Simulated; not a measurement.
# V2NF2 MXene monolayer in a perpendicular field, part 2 of 3

Aim: how the V2NF2 MXene monolayer screens a field along its normal, and what the field does to its bands. A positive field points along +c.

Plane-wave DFT, PBE+U-D3(BJ), built-in PAW (set soft_1); PAW set soft_1 (the session's first sound run).

So far. Step 2 (Relaxing the slab): The lattice constant a goes from 2.941 to 3.146 Å.

In doubt: warnings of the run leave room for a lower electronic state, so energies may not be the lowest and differences between runs may mislead.

### 3. Atoms held, field 0

A sawtooth potential applies the field, turning back in the middle of the vacuum. With the dipole correction the typed value is the field outside the slab. The induced dipole is small, so the SCF threshold is tight.

The cell differs from the one that the last finished run ended in (c 39.427 → 22.429 Å).

The input, input.yaml:

```yaml
crystal:
  lattice:
    - [3.1463292051, 0.0, 0.0]
    - [-1.5731646026, 2.7248010203, 0.0]
    - [0.0, 0.0, 22.42850794]
  atoms:
    - { symbol: F, position: [0.3333333333, 0.6666666667, 0.4012750212], spin: 0.03 }
    - { symbol: V, position: [0.6666666667, 0.3333333333, 0.4502730828], spin: 2.0 }
    - { symbol: "N", position: [0.0, 0.0, 0.5], spin: -0.16 }
    - { symbol: V, position: [0.3333333333, 0.6666666667, 0.5497269172], spin: 2.0 }
    - { symbol: F, position: [0.6666666667, 0.3333333333, 0.5987249788], spin: 0.03 }
magnetization:
  spin_polarized: true
kpoints:
  mp_grid: { grid: [18, 18, 1] }
  band_path:
    path: [[0, 0, 0], [0.5, 0, 0], [0.33333333, 0.33333333, 0], [0, 0, 0]]
    npoints: 16
hamiltonian:
  xc: pbe
  dispersion: d3bj
  hubbard: { sites: [{ species: V, l: d, u_eff: 2.0 }] }
  pseudopotentials: { kind: paw, paw: { folder: soft_1 } }
scf:
  occupations: { method: fermi_dirac, width: 0.05 }
  convergence: { dr2_threshold: 1.0e-10 }
efield:
  axis: 3
  dipole_correction: true
  ramp_position: 0.97
  ramp_width: 0.06
  amplitude: 0
output:
  dos: { projected: true, e_range: [-6, 5] }
  bader: true
  write_potential: true
  write_density: true
  volumetric_format: npy
  elf: true
```

Run with:

```sh
$ dft run input.yaml --threads 4 --pin off --max-ram 6144MiB --backend cpu --events-out ev --progress --plain --runs-dir out
```

Numbers of over 12 decimals in the logs are rounded to 6 here.

The log of the run:

```text
[...]
Crystal: 5 atoms, lattice volume = 192.282 Å³
Basis set: ecut = 420 eV, 3699 PW (Γ)
Bands: 30, of which v1, the nominal top of the filled ones, is band 23 counted from 1 (22 counted from 0)
Symmetry: 6 space group operations
k-points: 37 of 324 (time reversal used)
[...]
Starting moments: Σ|m| = 4.22 μB on 5 of 5 sites
[...]
SCF iter   1: F=—  HF=-7828.038452 eV  |F-HF|=—  |Δ(HF+E_count)|=         —  Δρ=4.37e-2 (↑4.37e-2 ↓3.55e-2)  dr2=1.38e1  dr2_m=3.67e-1  M=3.662 μB ∫|m|=3.754 μB  β_m=0.30  ethr=3.10e-3  p=0.000 e·Å  D=6.68e-14 V/Å  ΔV_dip=-0.00 eV  dr2_dipole=3.39e-10  V_vac-E_F(+/−)=6.55/6.55 eV  ⟨swp⟩=9.8  Hψ=11484  notcnv=0
efield: sawtooth ramp at fractional position 0.9700 (set: `efield.ramp_position`, or a place that a band, a saddle search or an elastic batch's reference lends), width 0.0600; the density the first Hamiltonian is built on has a dipole p = 0.000 e·Å; the dipole correction subtracts the counter field D = 6.68e-14 V/Å, which shifts the + side's vacuum level by -0.00 eV against the − side's; the planar-averaged density in the ramp window peaks in size at 6.2e-6 e/Å³
[...]
SCF iter   2: F=—  HF=-7825.957914 eV  |F-HF|=—  |Δ(HF+E_count)|=    2.08e0  Δρ=1.99e-2 (↑1.99e-2 ↓1.59e-2)  dr2=2.50e0  dr2_m=2.03e-1  M=4.256 μB ∫|m|=4.457 μB  β_m=0.30  ethr=3.10e-3  p=-0.000 e·Å  D=-1.62e-8 V/Å  ΔV_dip=0.00 eV  dr2_dipole=3.71e-8  V_vac-E_F(+/−)=7.20/7.20 eV  ⟨swp⟩=3.6  Hψ=5362  notcnv=0  defer=67  κ⁻¹=1.0e0(r=1)
[...]
SCF iter   9: F=—  HF=-7826.760363 eV  |F-HF|=—  |Δ(HF+E_count)|=   3.25e-2  Δρ=2.10e-3 (↑2.10e-3 ↓8.86e-4)  dr2=2.59e-2  dr2_m=2.44e-3  M=5.000 μB ∫|m|=5.336 μB  β_m=1.20  ethr=4.56e-6  p=-0.004 e·Å  D=-4.03e-3 V/Å  ΔV_dip=0.09 eV  dr2_dipole=3.27e-3  V_vac-E_F(+/−)=4.77/4.68 eV  ⟨swp⟩=3.0  Hψ=5030  notcnv=0  defer=59  κ⁻¹=1.0e0(r=1)
density mixer auto → broyden: gapped, with few screened modes (density of states about μ 1.37 of a free-electron gas's, 14 screened modes)
SCF iter  10: F=—  HF=-7826.773572 eV  |F-HF|=—  |Δ(HF+E_count)|=   1.32e-2  Δρ=4.02e-3 (↑4.02e-3 ↓5.70e-4)  dr2=1.06e-1  dr2_m=7.18e-3  M=5.000 μB ∫|m|=5.339 μB  β_m=1.20  ethr=4.56e-6  p=0.009 e·Å  D=8.65e-3 V/Å  ΔV_dip=-0.19 eV  dr2_dipole=1.36e-2  V_vac-E_F(+/−)=4.63/4.83 eV  ⟨swp⟩=2.9  Hψ=4824  notcnv=0  defer=60  κ⁻¹=8.0e-2(r=2)
[...]
SCF iter  24: F=-7826.787060 eV  HF=-7826.787060 eV  |F-HF|=2.09e-11  |Δ(HF+E_count)|=  3.02e-10  Δρ=9.14e-8 (↑9.14e-8 ↓7.86e-8)  dr2=1.93e-11  dr2_m=3.76e-13  M=5.000 μB ∫|m|=5.348 μB  ethr=1.00e-12  p=-0.000 e·Å  D=-1.33e-8 V/Å  ΔV_dip=0.00 eV  dr2_dipole=1.46e-13  V_vac-E_F(+/−)=4.80/4.80 eV  ⟨swp⟩=7.5  Hψ=7306  notcnv=0
SCF 1 converged in 24 iterations: F = -7826.787060 eV  dr2 = 1.93e-11
[...]
Symmetry: 2 space group operations
k-points: 91 of 324 (time reversal used)
[...]
SCF iter   1: F=—  HF=-7826.787060 eV  |F-HF|=—  |Δ(HF+E_count)|=         —  Δρ=1.09e-7 (↑1.09e-7 ↓9.09e-8)  dr2=2.16e-11  dr2_m=3.10e-12  M=5.000 μB ∫|m|=5.348 μB  ethr=1.00e-12  p=-0.000 e·Å  D=-1.33e-8 V/Å  ΔV_dip=0.00 eV  dr2_dipole=1.21e-13  V_vac-E_F(+/−)=4.80/4.80 eV  ⟨swp⟩=1.3  Hψ=31512  notcnv=0
efield: sawtooth ramp at fractional position 0.9700 (kept from the solve that this one continues, or follows in the run), width 0.0600; the density the first Hamiltonian is built on has a dipole p = -0.000 e·Å; the dipole correction subtracts the counter field D = -1.33e-8 V/Å, which shifts the + side's vacuum level by +0.00 eV against the − side's; the planar-averaged density in the ramp window peaks in size at 6.0e-6 e/Å³
[...]
SCF iter   2: F=—  HF=-7826.787060 eV  |F-HF|=—  |Δ(HF+E_count)|=   2.32e-7  Δρ=7.45e-5 (↑7.45e-5 ↓4.60e-5)  dr2=3.54e-5  dr2_m=1.01e-6  M=5.000 μB ∫|m|=5.349 μB  ethr=2.22e-6  p=-0.000 e·Å  D=-1.31e-4 V/Å  ΔV_dip=0.00 eV  dr2_dipole=1.59e-6  V_vac-E_F(+/−)=4.80/4.80 eV  ⟨swp⟩=1.0  Hψ=18654  notcnv=0
[...]
SCF iter   6: F=-7826.787060 eV  HF=-7826.787060 eV  |F-HF|=3.00e-11  |Δ(HF+E_count)|=  3.36e-10  Δρ=3.45e-8 (↑3.40e-8 ↓3.45e-8)  dr2=2.47e-12  dr2_m=8.59e-13  M=5.000 μB ∫|m|=5.348 μB  ethr=1.00e-12  p=0.000 e·Å  D=1.48e-7 V/Å  ΔV_dip=-0.00 eV  dr2_dipole=9.50e-14  V_vac-E_F(+/−)=4.80/4.80 eV  ⟨swp⟩=1.6  Hψ=16019  notcnv=0
an SCF along what the orbitals of the run's state read of its open shells (or to have them read: on a GPU, or by another smearing), with 4 of the crystal's symmetry operations given up (91 k-points in place of 37), reached no lower state that the run goes on to. This is no proof of a minimum
WARN: an SCF from ferrimagnetic starting moments (0.03, -2.42, -0.16, 2.42, 0.03 Bohr magnetons, atom by atom) was not made, by what the run has read of turns of its moments that order reads lower: the deck asks for what bars it, or types moments that do (magnetization.spin_polarized, in the input reference, names some of the keys), or the run goes by scf.lower_state_search: light, the default, which as a rule tries one only behind a close that has lost an order of both signs, or on which an open d or half-filled 4f shell of a PAW file has lost a moment that was set nearer to Hund's than to what is left; [rest of the remark cut]
[...]
this state was not tested for a lower state beside it, because the mixer in use, unlike msr1, does not test its closes by its own steps (another_mixer; see scf.mixing.algorithm and scf.lower_state_search)
NSCF: frozen V_eff on 49 k-points
[...]
SCF converged after 24 iterations
Magnetization: 5.0000 μB (25.0000 up, 20.0000 down)
Absolute magnetization: 5.3475 μB (∫|ρ↑−ρ↓|, with the PAW one-centre terms)
[...]
Per-site moments (μB) at R_I (Å): [(0.025703, 0.875773), (2.000011, 0.875773), (-0.163329, 0.879282), (2.000011, 0.875773), (0.025703, 0.875773)]
Free energy (F): -7826.787060 eV
[...]
Internal energy: -7826.773851 eV  (E = F + TS)
E sigma→0 (E₀):  -7826.780456 eV
Entropy (-TS):   -0.013210 eV (-2.642 meV/atom)
Fermi energy:    -0.126780 eV
Dipole field:    D = -0.000001 V/Å  (p = -0.000001 e·Å, saw-weighted, corrected)
Work function:   Φ+ = 4.8030 eV   Φ− = 4.8030 eV
Levels:          The Fermi level and band energies are counted from a zero that moves with the ramp; work functions are not
[...]
--- Band table (eV; the first three rows and the last of 74) ---
  k-point 0 ↑: bands = [... 19 lower, -3.7152, -2.1354, -2.1354, -1.4913, -0.5893, -0.5893, -0.0190, 1.4440, ... 3 higher]
  k-point 1 ↑: bands = [... 19 lower, -3.7658, -2.1299, -2.0805, -1.4558, -0.5852, -0.5714, 0.0068, 1.4211, ... 3 higher]
  k-point 2 ↑: bands = [... 19 lower, -3.8903, -2.1722, -1.9391, -1.3463, -0.5711, -0.5231, 0.0647, 1.3934, ... 3 higher]
  k-point 36 ↓: bands = [... 19 lower, -4.0485, 2.4538, 2.4786, 2.4786, 3.5895, 3.5895, 3.7789, 4.0129, ... 3 higher]
Occupation matrices written to <dir>
--- Bader charges: 5 sites ---
  site symbol  charge [e]  shift [e]    m [muB]
     0      F     -0.7711     0.0002     0.0937
     1      V      1.5989     0.0003     2.3887
     2      N     -1.6557     0.0001     0.0354
     3      V      1.5989     0.0003     2.3887
     4      F     -0.7711     0.0002     0.0937
  estimated error of the sums over rays = 3.2e-4 e
```

Elapsed: 3 min, on 4 threads of Arm Neoverse V1, shared host; peak memory 2.3 GiB; 12 min of CPU time.

This step gave:

| Property | Result |
| --- | --- |
| energy at zero smearing | -7826.7805 eV |
| dipole along the normal | -5.70e-7 e·Å |
| gap along the path | 0.199 eV |
| ionisation energy, upper face | 4.894 eV |
| electron affinity, upper face | 4.695 eV |
| gap, the smaller of path and mesh | 0.199 eV |

Running mean over a fixed 2.5 Å (it still follows the layers) of the planar mean; the ramp of the sawtooth is left out. The electron's electrostatic potential energy less the Fermi level by z:

z (Å), electron's electrostatic potential energy less the Fermi level (eV) and a bar from the least value:
```
     2.99        4.8 ##############################
     3.44        4.8 ##############################
     3.89        4.8 ##############################
     4.34        4.8 ##############################
     4.78        4.8 ##############################
     5.23        4.8 ##############################
     5.68        4.8 ##############################
     6.13        4.8 ##############################
     6.58        4.8 ##############################
     7.03        4.7 ##############################
     7.48        3.8 ############################
     7.92        2.0 ########################
     8.37       -0.5 ####################
     8.82       -3.3 ##############
     9.27       -6.2 ########
     9.72       -8.4 ####
    10.17       -9.5 #
    10.62       -9.9 #
    11.06      -10.2 
    11.36      -10.2 
    11.81       -9.9 #
    12.26       -9.5 #
    12.71       -8.4 ####
    13.16       -6.2 ########
    13.61       -3.3 ##############
    14.06       -0.5 ####################
    14.50        2.0 ########################
    14.95        3.8 ############################
    15.40        4.7 ##############################
    15.85        4.8 ##############################
    16.30        4.8 ##############################
    16.75        4.8 ##############################
    17.20        4.8 ##############################
    17.64        4.8 ##############################
    18.09        4.8 ##############################
    18.54        4.8 ##############################
    18.99        4.8 ##############################
    19.44        4.8 ##############################
```

The density of states has structure finer than the step of the table below, so its rows give means over 0.25 eV, whole bins alone (the curve runs from -6 to 2.08 eV). Peaks (eV: height): total -4.210: 10.7, -4.150: 13.2, -3.820: 9.72, -0.650: 12.9, -0.320: 10.9, -0.210: 9.94, 0.180: 16.0; up -5.150: 8.60, -4.210: 9.59, -4.150: 12.1, -0.650: 12.9, -0.320: 10.9, -0.210: 9.94, 0.180: 16.0; down -4.700: 3.23, -3.820: 9.28, -3.680: 5.77, 1.800: 1.53.

Table of density of states by energy, zero at the Fermi level of the run, which the smearing sets inside the gap; means over each step; values in states/eV a cell:

```
energy (eV)   total      up    down
      -5.50       0       0       0
      -5.25    1.70    1.70       0
      -5.00    2.21    2.21       0
      -4.75    2.96    1.06    1.90
      -4.50    2.37    1.04    1.33
      -4.25    5.26    4.14    1.12
      -4.00    3.99    2.13    1.86
      -3.75    5.38   0.395    4.98
      -3.50   0.829  0.0270   0.802
      -3.25   0.146       0   0.146
      -3.00       0       0       0
      -2.75   0.413   0.413       0
      -2.50   0.730   0.730       0
      -2.25   0.936   0.936       0
      -2.00    1.56    1.56       0
      -1.75    1.05    1.05       0
      -1.50   0.960   0.960       0
      -1.25    1.43    1.43       0
      -1.00    1.60    1.60       0
      -0.75    3.88    3.88       0
      -0.50    1.47    1.47       0
      -0.25    6.35    6.35       0
       0.00   0.682   0.682       0
       0.25    4.10    4.10       0
       0.50       0       0       0
       0.75  0.0118       0  0.0118
       1.00   0.588       0   0.588
       1.25   0.687       0   0.687
       1.50    1.70   0.921   0.783
       1.75    2.91    1.83    1.08
```

Projected DOS per atom over height of the atomic layer and energy from the Fermi level. Layers: F V N V F from below.

Values in states/eV, 22 rows by 5 columns, each cell a mean:
```
0.08 1.30 0.04 1.30 0.08
0.06 0.88 0.02 0.88 0.06
0.01 0.31 0.01 0.31 0.01
0.00 0.08 0.00 0.08 0.00
0.00 0.08 0.05 0.08 0.00
0.04 1.12 0.52 1.12 0.04
0.07 2.30 0.23 2.30 0.07
0.03 1.06 0.12 1.06 0.03
0.03 0.72 0.11 0.72 0.03
0.03 0.46 0.08 0.46 0.03
0.04 0.46 0.04 0.46 0.04
0.05 0.57 0.04 0.57 0.05
0.04 0.31 0.02 0.31 0.04
0.01 0.07 0.00 0.07 0.01
0.01 0.02 0.14 0.02 0.01
0.20 0.23 1.71 0.23 0.20
0.35 0.59 3.07 0.59 0.35
0.18 0.49 2.06 0.49 0.18
0.27 0.30 1.50 0.30 0.27
0.42 0.26 0.97 0.26 0.42
0.00 0.00 0.01 0.00 0.00
0.00 0.00 0.00 0.00 0.00
```
Columns: height of the atomic layer (Å) from 9 to 13.4; rows upwards: energy from the Fermi level (eV) from -5.96 to 2.05.

Projected DOS per atom, spin up over height of the atomic layer and energy from the Fermi level. Layers: F V N V F from below.

Ten even steps from '_' (0.00 states/eV) to '@' (2.30 states/eV), each cell a mean:
```
__--__--__
__::__::__
__________
__________
__________
__==::==__
__@@__@@__
__==__==__
__--__--__
__..__..__
__::__::__
__::__::__
__..__..__
__________
__________
__________
....==....
__..++..__
____::____
....==....
__________
__________
```
Columns: height of the atomic layer (Å) from 9 to 13.4; rows upwards: energy from the Fermi level (eV) from -5.96 to 2.05.

Projected DOS per atom, spin down over height of the atomic layer and energy from the Fermi level. Layers: F V N V F from below.

Ten even steps from '0' (0.00 states/eV) to '9' (1.97 states/eV), each cell a mean:
```
02020
01010
01010
00000
00000
00000
00000
00000
00000
00000
00000
00000
00000
00000
00000
01810
01910
00400
10401
00000
00000
00000
```
Columns: height of the atomic layer (Å) from 9 to 13.4; rows upwards: energy from the Fermi level (eV) from -5.96 to 2.05.

Deep bands are left out, so band numbers here count from the lowest band kept and differ from the log's. The electronic bands at the labelled points (eV, zero at the Fermi level of the run, which the smearing sets inside the gap; # counts the bands kept):

```
  point  up #12  up #13  up #14  up #15  down #10  down #11  down #12  down #13
      Γ   -1.36   -0.46   -0.46    0.11      2.07      2.07      2.63      2.96
halfway   -0.85   -0.37   -0.25    0.19      1.45      2.82      2.82      2.95
      M   -0.64   -0.41   -0.24    0.18      0.87      3.34      3.40      3.59
halfway   -0.82   -0.30   -0.17    0.19      1.46      3.13      3.16      3.48
      K   -1.18   -0.17   -0.17    0.14      2.58      2.61      2.61      3.72
halfway   -0.68   -0.28   -0.26    0.20      1.86      2.09      2.94      3.26
      Γ   -1.36   -0.46   -0.46    0.11      2.07      2.07      2.63      2.96
```

Spin density in the ca plane at fractional y = 0.333, with atoms of V and F within 0.2 Å of it.

Values in e/Å³, 5 rows by 16 columns, each cell a mean:
```
0.0 0.0 0.0 0.0 0.0 0.0 0.0 0.5 0.1 0.0 0.0 0.0 0.0 0.0 0.0 0.0
0.0 0.0 0.0 0.0 0.0 0.0 0.1 1.7 0.5 0.0 0.0 0.0 0.0 0.0 0.0 0.0
0.0 0.0 0.0 0.0 0.0 0.0 0.0 0.6 0.1 0.0 0.0 0.0 0.0 0.0 0.0 0.0
0.0 0.0 0.0 0.0 0.0 0.0 0.0 0.1 0.0 0.1 0.1 0.0 0.0 0.0 0.0 0.0
0.0 0.0 0.0 0.0 0.0 0.0 0.0 0.0 0.0 0.1 0.1 0.0 0.0 0.0 0.0 0.0
```
Columns run along c (16.0 Å, from fractional 0.12 to 0.83 of the cell), rows up along a (3.1 Å). Atoms in or near the plane, at fractional coordinates: V at (0.45, 0.67), F at (0.60, 0.67).

ELF in the ca plane at fractional y = 0.333, with atoms of V and F within 0.2 Å of it. It is the smooth field of the valence electrons, not physical close to the nuclei.

Ten even steps from '0' (0.00) to '9' (0.80), each cell a mean:
```
00000000000000001111452232113788520000000000
00000000000000000026886211028999841000000000
00000000000000000158888511039879952000000000
00000000000000000025885211127999841000000000
00000000000000001211341242112687520000000000
00000000000000024542113663121111000000000000
00000000000000125663125874233100000000000000
00000000000000013531113663121122100000000000
```
Columns run along c (16.0 Å, from fractional 0.12 to 0.83 of the cell), rows up along a (3.1 Å). Atoms in or near the plane, at fractional coordinates: V at (0.45, 0.67), F at (0.60, 0.67).

Valence density in the ca plane at fractional y = 0.333, with atoms of V and F within 0.2 Å of it. It is the smooth field of the valence electrons, not physical close to the nuclei.

Values in units of 1e0 e/Å³, 5 rows by 16 columns, each cell a mean:
```
 0.0  0.0  0.0  0.0  0.0  0.0  0.2  2.8  0.7  0.2  1.1  1.1  0.0  0.0  0.0  0.0
 0.0  0.0  0.0  0.0  0.0  0.0  0.3 10.0  2.2  0.1  4.1  4.9  0.0  0.0  0.0  0.0
 0.0  0.0  0.0  0.0  0.0  0.0  0.2  3.0  0.8  0.2  1.2  1.2  0.0  0.0  0.0  0.0
 0.0  0.0  0.0  0.0  0.0  0.0  0.3  0.2  0.4  0.4  0.3  0.1  0.0  0.0  0.0  0.0
 0.0  0.0  0.0  0.0  0.0  0.0  0.3  0.2  0.4  0.4  0.3  0.1  0.0  0.0  0.0  0.0
```
Columns run along c (16.0 Å, from fractional 0.12 to 0.83 of the cell), rows up along a (3.1 Å). Atoms in or near the plane, at fractional coordinates: V at (0.45, 0.67), F at (0.60, 0.67).

The gap is 0.20 eV, with the valence edge 4.89 eV and the conduction edge 4.70 eV under the upper vacuum level.

### 4. Single point, field 0.03 V/Å

input.yaml: that of step 3 with these lines changed.

```diff
@@ -31,6 +31,4 @@
   ramp_width: 0.06
-  amplitude: 0
+  amplitude: 0.03
 output:
-  dos: { projected: true, e_range: [-6, 5] }
-  bader: true
   write_potential: true
@@ -38,2 +36 @@
   volumetric_format: npy
-  elf: true
```

The log of the run:

```text
[...]
Crystal: 5 atoms, lattice volume = 192.282 Å³
Basis set: ecut = 420 eV, 3699 PW (Γ)
Bands: 30, of which v1, the nominal top of the filled ones, is band 23 counted from 1 (22 counted from 0)
Symmetry: 6 space group operations
k-points: 37 of 324 (time reversal used)
[...]
Starting moments: Σ|m| = 4.22 μB on 5 of 5 sites
[...]
k-point 1 ↑: bands = [... 19 lower, -3.7658, -2.1299, -2.0806, -1.4558, -0.5852, -0.5715, 0.0068, 1.4211, ... 3 higher]
  k-point 2 ↑: bands = [... 19 lower, -3.8903, -2.1722, -1.9392, -1.3463, -0.5711, -0.5231, 0.0647, 1.3934, ... 3 higher]
  k-point 36 ↓: bands = [... 19 lower, -4.0485, 2.4537, 2.4783, 2.4788, 3.5894, 3.5897, 3.7789, 4.0128, ... 3 higher]
Occupation matrices written to <dir>
[key lines of the parts left out:]
SCF converged after 26 iterations
Magnetization: 5.0000 μB (25.0000 up, 20.0000 down)
Free energy (F): -7826.787162 eV
Fermi energy:    -0.126794 eV
Dipole field:    D = 0.006344 V/Å  (p = 0.006742 e·Å, saw-weighted, corrected)
```

Wall time 2.8 min (4 threads); peak memory 2.3 GiB.

The dipole is 0.00674 e·Å, and the gap 0.199 eV.

### 5. Single point, field -0.03 V/Å

input.yaml: that of step 4 with these lines changed.

```diff
@@ -31,3 +31,3 @@
   ramp_width: 0.06
-  amplitude: 0.03
+  amplitude: -0.03
 output:
```

The log of the run:

```text
[...]
Crystal: 5 atoms, lattice volume = 192.282 Å³
Basis set: ecut = 420 eV, 3699 PW (Γ)
Bands: 30, of which v1, the nominal top of the filled ones, is band 23 counted from 1 (22 counted from 0)
Symmetry: 6 space group operations
k-points: 37 of 324 (time reversal used)
[...]
Starting moments: Σ|m| = 4.22 μB on 5 of 5 sites
[...]
k-point 1 ↑: bands = [... 19 lower, -3.7658, -2.1299, -2.0806, -1.4558, -0.5852, -0.5715, 0.0068, 1.4211, ... 3 higher]
  k-point 2 ↑: bands = [... 19 lower, -3.8903, -2.1722, -1.9392, -1.3463, -0.5711, -0.5231, 0.0647, 1.3934, ... 3 higher]
  k-point 36 ↓: bands = [... 19 lower, -4.0485, 2.4537, 2.4783, 2.4788, 3.5894, 3.5897, 3.7789, 4.0128, ... 3 higher]
Occupation matrices written to <dir>
[key lines of the parts left out:]
SCF converged after 26 iterations
Magnetization: 5.0000 μB (25.0000 up, 20.0000 down)
Free energy (F): -7826.787162 eV
Fermi energy:    -0.126795 eV
Dipole field:    D = -0.006345 V/Å  (p = -0.006742 e·Å, saw-weighted, corrected)
```

Wall time 2.7 min (4 threads); peak memory 2.3 GiB; 11 min of CPU time.

The dipole is -0.00674 e·Å, and the gap 0.199 eV.

(Continued in part 3 of 3.)

[Logs are printed without paths, hosts, clocks, repeated set-up lines and the standing remarks that a program may print on its own settings, such as how far it seeks lower states.]

[Hosts, paths, dates, database ids (printed as entryN), source tags and the programs' standing remarks are cut or masked in the printed files.]

[Maps of the electrostatic potential energy from the program leave out the sawtooth potential of an applied field or a dipole correction, so their vacuum need not be flat; planar profiles and work functions include it.]

[The density of states shown here was stored with 400 of the rows of the run's finer table, so its peaks can read low, often by over a quarter, or be missed, and its means over a window can be off by a tenth or more.]
